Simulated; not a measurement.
# Simulated STM of CO2 on Cu(100), top site, part 2 of 3

What would an STM show on CO2 on Cu(100), top site at several biases?

Plane-wave DFT, PBE-D3(BJ), built-in PAW (the session's first sound run).

So far, work function, upper face (eV): step 2 (relaxing the slab) 4.54.

## Step 3: Band densities for the images

This step: plane-wave DFT, PBE-D3(BJ), built-in PAW; Tersoff-Hamann images.

In the Tersoff-Hamann model the current follows the density of the states between the Fermi level and the bias, at the tip's place. That density is a faint tail, so the mesh is dense, empty bands are added and converged tightly, and narrow windows give the spectrum.

The input, input.yaml:

```yaml
crystal:
  lattice:
    - [7.6579664403, 0.0, 0.0]
    - [0.0, 7.6579664403, 0.0]
    - [0.0, 0.0, 23.51]
  atoms:
    - { symbol: Cu, position: [0.0, 0.0, 0.3615482773] }
    - { symbol: Cu, position: [0.0, 0.33333333, 0.3615482773] }
    - { symbol: Cu, position: [0.0, 0.66666667, 0.3615482773] }
    - { symbol: Cu, position: [0.33333333, 0.0, 0.3615482773] }
    - { symbol: Cu, position: [0.33333333, 0.33333333, 0.3615482773] }
    - { symbol: Cu, position: [0.33333333, 0.66666667, 0.3615482773] }
    - { symbol: Cu, position: [0.66666667, 0.0, 0.3615482773] }
    - { symbol: Cu, position: [0.66666667, 0.33333333, 0.3615482773] }
    - { symbol: Cu, position: [0.66666667, 0.66666667, 0.3615482773] }
    - { symbol: Cu, position: [0.1670629668, 0.1670251751, 0.4360282903] }
    - { symbol: Cu, position: [0.16669869, 0.4999634446, 0.436191097] }
    - { symbol: Cu, position: [0.1670083656, 0.8330396475, 0.436028615] }
    - { symbol: Cu, position: [0.4999607456, 0.1666504619, 0.436261561] }
    - { symbol: Cu, position: [0.5, 0.5, 0.436221496] }
    - { symbol: Cu, position: [0.5000392544, 0.8333495381, 0.436261561] }
    - { symbol: Cu, position: [0.8329916344, 0.1669603525, 0.436028615] }
    - { symbol: Cu, position: [0.83330131, 0.5000365554, 0.436191097] }
    - { symbol: Cu, position: [0.8329370332, 0.8329748249, 0.4360282903] }
    - { symbol: Cu, position: [0.0, 0.0, 0.5096118144] }
    - { symbol: Cu, position: [-0.0001074859, 0.3331646909, 0.5107364725] }
    - { symbol: Cu, position: [0.0001074859, 0.6668353091, 0.5107364725] }
    - { symbol: Cu, position: [0.3330986794, -0.0001031879, 0.5108409339] }
    - { symbol: Cu, position: [0.3333328964, 0.3334623841, 0.5108375502] }
    - { symbol: Cu, position: [0.3331816282, 0.6667192291, 0.5108693958] }
    - { symbol: Cu, position: [0.6669013206, 0.0001031879, 0.5108409339] }
    - { symbol: Cu, position: [0.6668183718, 0.3332807709, 0.5108693958] }
    - { symbol: Cu, position: [0.6666671036, 0.6665376159, 0.5108375502] }
    - { symbol: C, position: [0.0, 0.0, 0.6485425902] }
    - { symbol: O, position: [0.1325174988, 0.0763653502, 0.6487064354] }
    - { symbol: O, position: [0.8674825012, 0.9236346498, 0.6487064354] }
kpoints:
  mp_grid: { grid: [8, 8, 1] }
hamiltonian:
  xc: pbe
  dispersion: d3bj
scf:
  occupations: { method: fermi_dirac, width: 0.05 }
  convergence: { dr2_threshold: 1.0e-09 }
  n_extra_bands: 54
efield:
  axis: 3
  dipole_correction: true
  ramp_position: 0.97
  ramp_width: 0.06
output:
  band_densities:
    - { e_range: [-0.1, 0] }
    - { e_range: [-0.5, 0] }
    - { e_range: [-1.0, 0] }
    - { e_range: [0, 0.1] }
    - { e_range: [0, 0.5] }
    - { e_range: [0, 1.0] }
    - { e_range: [-2.0, -1.8] }
    - { e_range: [-1.8, -1.6] }
    - { e_range: [-1.6, -1.4] }
    - { e_range: [-1.4, -1.2] }
    - { e_range: [-1.2, -1.0] }
    - { e_range: [-1.0, -0.8] }
    - { e_range: [-0.8, -0.6] }
    - { e_range: [-0.6, -0.4] }
    - { e_range: [-0.4, -0.2] }
    - { e_range: [-0.2, 0.0] }
    - { e_range: [0.0, 0.2] }
    - { e_range: [0.2, 0.4] }
    - { e_range: [0.4, 0.6] }
    - { e_range: [0.6, 0.8] }
    - { e_range: [0.8, 1.0] }
    - { e_range: [1.0, 1.2] }
    - { e_range: [1.2, 1.4] }
    - { e_range: [1.4, 1.6] }
    - { e_range: [1.6, 1.8] }
    - { e_range: [1.8, 2.0] }
  band_residual_tolerance: 0.0001
  dos: { projected: true, e_range: [-5, 4] }
  write_potential: true
  write_density: true
  volumetric_format: npy
```

Command:

```bash
dft run input.yaml --threads 4 --pin off --max-ram 12288MiB --backend cpu --events-out ev --progress --plain --runs-dir out
```

Numbers of over 12 decimals in the logs are rounded to 6 here.

The log of the run:

```text
[...]
Crystal: 30 atoms, lattice volume = 1378.731 Å³
Basis set: ecut = 420 eV, 26971 PW (Γ)
Bands: 319, of which v1, the nominal top of the filled ones, is band 265 counted from 1 (264 counted from 0)
Symmetry: 2 space group operations
[...]
k-points: 34 of 64
[...]
SCF iter   1: F=—  HF=-180263.532919 eV  |F-HF|=—  |Δ(HF+E_count)|=         —  Δρ=3.66e-3  dr2=4.44e-1  ethr=1.77e-3  p=-0.109 e·Å  D=-1.43e-2 V/Å  ΔV_dip=0.34 eV  dr2_dipole=1.31e-2  V_vac-E_F(+/−)=4.84/4.51 eV  ⟨swp⟩=8.3  Hψ=50037  notcnv=0  defer=565
[...]
SCF iter  13: F=-180263.476728 eV  HF=-180263.476728 eV  |F-HF|=4.69e-9  |Δ(HF+E_count)|=   1.86e-9  Δρ=2.88e-7  dr2=9.46e-10  ethr=1.00e-12  p=0.020 e·Å  D=2.61e-3 V/Å  ΔV_dip=-0.06 eV  dr2_dipole=6.81e-11  V_vac-E_F(+/−)=4.56/4.62 eV  ⟨swp⟩=29.1  Hψ=63443  notcnv=0
SCF 1 converged in 13 iterations: F = -180263.476728 eV  dr2 = 9.46e-10
[...]
WARN: The input density's exchange-correlation potential varies sharply where the density is thin. Do not read a vacuum level from v_tot or v_xc, or from such a field of the output density. On a cell that repeats whose density bears no net charge and no dipole along the vacuum's axis use v_es (v_loc + v_h of the components); under efield.dipole_correction with no amplitude use v_es + v_field, which holds any external [...]
SCF converged after 13 iterations
Free energy (F): -180263.476728 eV
[...]
Internal energy: -180263.396235 eV  (E = F + TS)
E sigma→0 (E₀):  -180263.436482 eV
Entropy (-TS):   -0.080493 eV (-2.683 meV/atom)
Fermi energy:    0.596488 eV
Dipole field:    D = 0.002608 V/Å  (p = 0.019869 e·Å, saw-weighted, corrected)
Work function:   Φ+ = 4.5552 eV   Φ− = 4.6165 eV
[...]
--- Band table (eV; the first three rows and the last of 34) ---
  k-point 0: bands = [... 261 lower, -0.3572, -0.3566, -0.3543, -0.3509, -0.2970, 1.7541, 1.7635, 1.7654, ... 50 higher]
  k-point 1: bands = [... 261 lower, -0.6401, -0.5606, -0.2264, 0.0957, 0.0970, 1.2435, 1.2483, 1.7055, ... 50 higher]
  k-point 2: bands = [... 261 lower, -0.4663, -0.1411, -0.0406, 0.7030, 0.7040, 0.8013, 0.8062, 1.2792, ... 50 higher]
  k-point 33: bands = [... 261 lower, 1.0070, 1.0092, 1.0569, 1.0646, 1.0650, 1.0660, 1.2371, 1.2463, ... 50 higher]
--- Band densities, each state counted as filled ---
  window                                       electrons  max residual (eV)  cut levels
  e_range: [-0.1, 0]                            1.250000             1.7e-6           0
  e_range: [-0.5, 0]                            4.625000             1.7e-6           0
  e_range: [-1, 0]                              9.218750             1.7e-6           0
  e_range: [0, 0.1]                             0.750000             4.3e-6           0
  e_range: [0, 0.5]                             4.375000             4.3e-6           0
  e_range: [0, 1]                               8.062500             3.5e-5           0
  e_range: [-2, -1.8]                          35.062500             1.2e-6           1
  e_range: [-1.8, -1.6]                        21.656250             1.4e-6           0
  e_range: [-1.6, -1.4]                        26.093750             1.2e-6           0
  e_range: [-1.4, -1.2]                         9.281250             1.2e-6           0
  e_range: [-1.2, -1]                           3.312500             1.1e-6           0
  e_range: [-1, -0.8]                           1.781250             6.0e-7           0
  e_range: [-0.8, -0.6]                         1.500000             6.1e-7           0
  e_range: [-0.6, -0.4]                         2.250000             5.9e-7           0
  e_range: [-0.4, -0.2]                         1.500000             8.7e-7           0
  e_range: [-0.2, 0]                            2.187500             1.7e-6           0
  e_range: [0, 0.2]                             2.000000             4.3e-6           0
  e_range: [0.2, 0.4]                           1.375000             2.8e-6           0
  e_range: [0.4, 0.6]                           1.500000             3.4e-5           0
  e_range: [0.6, 0.8]                           2.000000             3.5e-5           0
  e_range: [0.8, 1]                             1.187500             3.3e-5           0
  e_range: [1, 1.2]                             1.687500             2.4e-5           0
  e_range: [1.2, 1.4]                           2.156250             3.1e-5           0
  e_range: [1.4, 1.6]                           1.937500             3.3e-5           0
  e_range: [1.6, 1.8]                           1.687500             1.5e-5           0
  e_range: [1.8, 2]                             2.062500             2.9e-5           0
```

The job ended after 19 min (4 threads of Arm Neoverse V2, shared host; peak memory 9.2 GiB; 74 min of CPU time).

Numbers from this step:

```yaml
energy_at_zero_smearing: -180263.4365 eV
work_function_upper_face: 4.555 eV
work_function_lower_face: 4.617 eV
dipole_along_the_normal: 0.01987 e·Å
decay_constant_at_minus_0p1_v: 1.176 Å⁻¹
decay_constant_at_minus_0p5_v: 1.184 Å⁻¹
decay_constant_at_minus_1_v: 1.194 Å⁻¹
decay_constant_at_plus_0p1_v: 1.177 Å⁻¹
decay_constant_at_plus_0p5_v: 1.161 Å⁻¹
decay_constant_at_plus_1_v: 1.141 Å⁻¹
step_between_the_vacuum_levels: -0.06133 eV
```

Tip height over the top atom over a1 and a2. Constant current at the density 2.240e-06 e/Å^3, sample bias +0.5 V.

Ten even steps from '0' (1.75 Å) to '9' (3.23 Å):
```
999988764321000012356788999
999887654321000012356788999
998877654211000012345678899
888776543210000001245677888
777665432110000001234567777
666654332110000001123456667
555443321100000000122345555
444332211000000000011233444
333221110000000000001122333
222111100000000000000111222
111110000000000000000001111
111000000000000000000000011
000000000000000000000000000
000000000000000000000000000
111000000000000000000000011
111110000000000000000001111
222211100000000000000111122
333322110000000000001112233
444433211000000000011223344
555554322100000000112334455
676665432110000001123345666
777776543210000001123456677
888877654210000001234567788
999887654321000011245677889
999988765321000012345678899
999988765321000012346788999
999988765321000012356788999
```
Columns: a1 from 0 to 0.963; rows upwards: a2 from 0 to 0.963.

Tip height over the top atom over a1 and a2. Constant current at the density 1.429e-07 e/Å^3, sample bias +1 V.

Ten even steps from '0' (3.14 Å) to '9' (4.63 Å):
```
999998776543211234567889999
999988766543211234567789999
999887765432111234566788999
988887665432111123456778889
888776654322111123456677888
777766544321100122345667777
766655443211000112344566677
665554332210000011233455566
554443322110000001123344455
443332211100000000112233344
332222111000000000011222333
222211110000000000001112222
221111100000000000000111112
221111100000000000000111112
222221110000000000001111222
333322211000000000011122223
444333221100000000111223334
555444332110000001122334445
666555433211000001223345556
777666544321100011234455666
777776654322100112344566777
888877665432111122345667788
998887765432111123456678888
999988766543211123456778899
999998776543211234566788999
999998876543211234567789999
999998876543211234567889999
```
Columns: a1 from 0 to 0.963; rows upwards: a2 from 0 to 0.963.

Tip height over the top atom over a1 and a2. Constant current at the density 1.990e-06 e/Å^3, sample bias -0.5 V.

Ten even steps from '_' (1.78 Å) to '@' (3.19 Å):
```
@@@@@@@@%%####**==--::....____....::--++**##%%%%@@@@@@
@@@@@@%%%%##**++==--::....____....::--==**####%%@@@@@@
@@@@%%%%####**++==::::..________..::--==++**##%%%%@@@@
%%%%%%####**++==--::....________....--==++**####%%%%%%
########**++==--::::..__________....::--==++****######
********++==----::....____________....::--==++********
++++++++==----::....________________..::::--==++++++++
======----::::......________________....::::----======
------::::::......____________________......::::------
::::::::........________________________......::::::::
............________________________________..........
..........____________________________________........
........________________________________________......
........________________________________________......
..........____________________________________........
............________________________________..........
::::::::::......________________________........::::::
--------::::......____________________......::::::----
========----::::....________________......::::----====
++++++++++==--::::..________________....::----==++++++
**********++==--::....____________....::----==++******
########****++==--::....__________..::::--==++**######
%%%%%%%%####**++==--....________....::--==++**####%%%%
@@@@@@%%%%##**++==--::..________..::::==++**####%%%%@@
@@@@@@@@%%####**==--::....____....::--==++**##%%%%@@@@
@@@@@@@@%%%%##**++--::....____....::--==**####%%@@@@@@
@@@@@@@@%%%%##**++--::....____....::--++**##%%%%@@@@@@
```
Columns: a1 from 0 to 0.963; rows upwards: a2 from 0 to 0.963.

Tip height over the top atom over a1 and a2. Constant current at the density 9.192e-08 e/Å^3, sample bias -1 V.

Ten even steps from '0' (3.36 Å) to '9' (4.53 Å):
```
999988765543222234566788999
999988765433222234556788999
999887765432222233456778899
888877654432211223456678888
888776554322111123445677788
777665543321111122345566777
666655433221111112234556666
555544332211000011233445555
544443322110000001122334445
443332221100000000112233344
333222111000000000011222333
222221110000000000011122222
222211110000000000001111222
222211110000000000001111222
222222111000000000001112222
333322211000000000011122233
444333221100000000112223334
554443322110000001122334444
555554433211000011223344555
666665543221111112233455666
777766554322111112334556677
888777654432111122345567788
888887665432211223445677888
999887765433222223456778899
999988765543222233456788999
999988766543222234556788999
999988766543222234566788999
```
Columns: a1 from 0 to 0.963; rows upwards: a2 from 0 to 0.963.

Density over a1 and a2. Constant height 4 Å over the top atom, sample bias -0.5 V.

Values in units of 1e-7 e/Å³, 12 rows by 16 columns, each cell a mean:
```
2.2 2.0 1.6 1.2 0.8 0.5 0.4 0.3 0.3 0.3 0.4 0.7 1.0 1.4 1.8 2.1
1.6 1.5 1.2 0.9 0.6 0.4 0.3 0.2 0.2 0.3 0.4 0.6 0.8 1.1 1.4 1.6
1.1 1.0 0.8 0.6 0.5 0.3 0.2 0.2 0.2 0.2 0.3 0.4 0.6 0.8 0.9 1.1
0.6 0.6 0.5 0.4 0.3 0.2 0.2 0.2 0.2 0.2 0.2 0.3 0.4 0.5 0.6 0.6
0.4 0.3 0.3 0.3 0.2 0.2 0.2 0.1 0.1 0.2 0.2 0.2 0.2 0.3 0.3 0.4
0.3 0.3 0.2 0.2 0.2 0.2 0.1 0.1 0.1 0.1 0.2 0.2 0.2 0.2 0.3 0.3
0.3 0.3 0.3 0.2 0.2 0.2 0.2 0.1 0.1 0.1 0.2 0.2 0.2 0.2 0.3 0.3
0.4 0.4 0.4 0.3 0.3 0.2 0.2 0.2 0.1 0.2 0.2 0.2 0.3 0.3 0.4 0.4
0.8 0.8 0.7 0.5 0.4 0.3 0.2 0.2 0.2 0.2 0.2 0.3 0.4 0.5 0.7 0.8
1.3 1.3 1.1 0.8 0.6 0.4 0.3 0.2 0.2 0.2 0.3 0.4 0.6 0.8 1.1 1.3
1.9 1.8 1.5 1.1 0.8 0.5 0.4 0.3 0.2 0.3 0.4 0.6 0.8 1.2 1.6 1.8
2.3 2.1 1.8 1.3 0.9 0.6 0.4 0.3 0.3 0.3 0.4 0.7 1.0 1.5 1.9 2.2
```
Columns: a1 from 0 to 0.963; rows upwards: a2 from 0 to 0.963.

The local density of states 4 A over the top atom by energy, zero at the Fermi level; values in e/(Å³ eV):

```csv
energy (eV),mean over the cell,over C (atom 28),over O (atom 29)
-1.90,3.1e-8,1.6e-7,1.2e-7
-1.70,2.3e-8,1.2e-7,8.9e-8
-1.50,2.4e-8,1.3e-7,9.3e-8
-1.30,1.4e-8,7.7e-8,5.6e-8
-1.10,1.0e-8,5.8e-8,4.4e-8
-0.90,4.3e-8,1.7e-7,1.2e-7
-0.70,6.1e-8,2.3e-7,1.7e-7
-0.50,9.7e-8,3.9e-7,2.8e-7
-0.30,9.6e-8,3.8e-7,2.8e-7
-0.10,1.6e-7,6.7e-7,4.9e-7
-0.05,1.9e-7,8.1e-7,5.8e-7
0.05,6.9e-8,3.0e-7,2.2e-7
0.10,1.0e-7,4.4e-7,3.2e-7
0.30,1.8e-7,7.9e-7,5.7e-7
0.50,7.6e-8,3.5e-7,2.5e-7
0.70,2.4e-7,1.1e-6,8.1e-7
0.90,1.2e-7,6.1e-7,4.4e-7
1.10,3.1e-7,1.4e-6,1.0e-6
1.30,1.7e-6,4.6e-6,3.6e-6
1.50,1.2e-6,3.9e-6,3.0e-6
1.70,1.9e-6,5.6e-6,4.4e-6
1.90,4.6e-6,1.3e-5,1.0e-5
```

States from -1 to 0 eV. Table of planar mean of the window's density by height over the top atom:

```csv
height over the top atom (Å),planar mean of the window's density (e/Å³)
1.50,3.0e-5
1.75,1.8e-5
2.00,1.0e-5
2.25,5.8e-6
2.50,3.3e-6
2.75,1.8e-6
3.00,1.0e-6
3.25,5.5e-7
3.50,3.0e-7
3.75,1.7e-7
4.00,9.2e-8
4.25,5.1e-8
4.50,2.8e-8
4.75,1.5e-8
5.00,8.5e-9
5.25,4.8e-9
5.50,2.7e-9
5.75,1.5e-9
6.00,9.0e-10
6.25,5.5e-10
6.50,3.6e-10
6.75,2.7e-10
```

Projected DOS per atom over height of the atomic layer and energy from the Fermi level. Layers: Cu9 Cu9 Cu9 CO2 from below.

Values in states/eV, 22 rows by 4 columns, each cell a mean:
```
0.2 0.2 0.2 0.7
0.2 0.1 0.2 0.1
0.1 0.1 0.1 0.0
0.1 0.1 0.1 0.0
0.1 0.1 0.1 0.0
0.2 0.2 0.2 0.0
0.2 0.2 0.2 0.0
0.2 0.2 0.2 0.0
0.2 0.2 0.2 0.0
0.3 0.3 0.3 0.0
0.3 0.3 0.3 0.0
0.3 0.3 0.3 0.0
0.9 0.5 0.9 0.0
4.5 3.5 4.5 0.0
6.0 3.2 6.0 0.0
4.1 2.0 4.1 0.0
3.7 4.0 3.7 0.0
2.2 1.9 2.2 0.0
1.1 2.2 1.1 0.0
1.4 3.9 1.5 0.0
0.7 2.2 0.7 3.1
0.4 0.9 0.4 0.2
```
Columns: height of the atomic layer (Å) from 8.5 to 15.2 (not evenly spaced); rows upwards: energy from the Fermi level (eV) from -4.97 to 3.92.

Band density in the ca plane at fractional y = 0.000, with atoms of Cu and C within 0.2 Å of it.

Ten steps, logarithmic in the rise over the least value, from '0' (0.00 × 1e-2 Å⁻³) to '9' (4.64 × 1e-2 Å⁻³), each cell a mean:
```
00123447862222224885432100001000000000000000
00123444432223223444432100000000000000000000
00122344333333333344332100000000000000000000
00122344433333333344332100000000000000000000
00123344432333333344432100000000000000000000
00123446652222223665432100000000000000000000
00123448972222225996432100000000000000000000
00123447862222224885432100000000000000000000
00123344432233223444432100000000000000000000
00122344333333333344432100000000000000000000
00122344333333333344432100000000000000000000
00122344433333323344432100000000000000000000
00123446652222223665432100000000000000000000
00123448972222225996432100000000000000000000
00123447862222224885432100000000000000000000
00123444432233223444432100000000000000000000
00122344333333333344332100000000000000000000
00122344433333333344332100000000000000000000
00123344432333333344432100000000000000000000
00123446652222223664432100000000000000000000
00123448972222215995432100011000000000000000
```
Columns run along c (16.0 Å, from fractional 0.24 to 0.92 of the cell), rows up along a (7.7 Å). Atoms in or near the plane, at fractional coordinates: Cu at (0.36, 0.00), Cu at (0.36, 0.33), Cu at (0.36, 0.67), Cu at (0.51, 0.00), Cu at (0.51, 0.33), Cu at (0.51, 0.67), C at (0.65, 0.00).

Band density in the ca plane at fractional y = 0.000, with atoms of Cu and C within 0.2 Å of it.

Ten steps, logarithmic in the rise over the least value, from '0' (0.00 Å⁻³) to '9' (0.21 Å⁻³), each cell a mean:
```
34588422222268643210000000000000000000000000
33444322222235443210000000000000000000000000
23333322222233433210000000000000000000000000
23333322222333333210000000000000000000000000
23443322222234433210000000000000000000000000
34466322222257543210000000000000000000000000
34699522221279843210000000000000000000000000
34588422222268743210000000000000000000000000
33444322222235443210000000000000000000000000
23333322222233433210000000000000000000000000
23333322222233333210000000000000000000000000
23443322222234443210000000000000000000000000
34466322222257543210000000000000000000000000
34699522221279843210000000000000000000000000
34588422222268743210000000000000000000000000
33454322222235443210000000000000000000000000
23333322222233433210000000000000000000000000
23333322222333333210000000000000000000000000
23443322222234433210000000000000000000000000
34466322222257543210000000000000000000000000
34699522221279743210000110000000000000000000
```
Columns run along c (16.0 Å, from fractional 0.31 to 0.99 of the cell), rows up along a (7.7 Å). Atoms in or near the plane, at fractional coordinates: Cu at (0.36, 0.00), Cu at (0.36, 0.33), Cu at (0.36, 0.67), Cu at (0.51, 0.00), Cu at (0.51, 0.33), Cu at (0.51, 0.67), C at (0.65, 0.00).

[end of part 2 of 3]

[Logs are printed without paths, hosts, clocks, repeated set-up lines and the standing remarks that a program may print on its own settings, such as how far it seeks lower states.]

[Hosts, paths, dates, database ids (printed as entryN), source tags and the programs' standing remarks are cut or masked in the printed files.]
